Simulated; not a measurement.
# Calculated records

### V2COS MXene monolayer in a perpendicular field

The cell holds 5 atoms: 1 S, 2 V, 1 C and 1 O. Its edges and angles: a = 2.869 Å, b = 2.869 Å, c = 22.905 Å, α = 90.0°, β = 90.0°, γ = 120.0°. Vacuum lies along c.

- method: plane-wave DFT, RPBE+U-D3(BJ), built-in PAW (set soft_1); PAW set soft_1 (and 3 further levels or steps)
- program: unnamed code
- settings of one run: cutoff 420 eV, 18×18×1 k-mesh, smearing width 0.05 eV, collinear spin, 1 layers, stack V2COS MXene monolayer, PAW set soft 1, Hubbard terms V d U_eff 3 eV, starting moments 0.07 -0.48 -0.05 0.74 -0.03 μB
- cost: 11 runs, 34 min in all on 4 threads of Arm Neoverse V1, shared host (the runs of this entry)
- notes: The run is spin-polarised, with a total moment of 0.32 μB a cell (absolute 1.85). The program’s warnings: filled band counts differ across k points, stability check not made and vacuum below Fermi. There is no gap over 0.03 eV, with or without the field. The MXene’s terminations sit over the metal atoms of its far layer; the site over carbon or nitrogen, which some compounds prefer, was not run.
- gap without field: none
- work function, upper face: 6.58 eV
- step between the vacuum levels: 1.59 eV
- equivalent conductor thickness, atoms held: 6.49 Å
- equivalent conductor thickness, atoms relaxed: 6.59 Å

The induced dipole equals that of a perfect conductor 6.49 Å thick, while the outer atoms lie 4.91 Å apart. The two faces differ: the vacuum level above lies 1.59 eV higher than the one below.

[Hosts, paths, dates, database ids (printed as entryN), source tags and the programs' standing remarks are cut or masked in the printed files.]

[Maps of the electrostatic potential energy from the program leave out the sawtooth potential of an applied field or a dipole correction, so their vacuum need not be flat; planar profiles and work functions include it.]
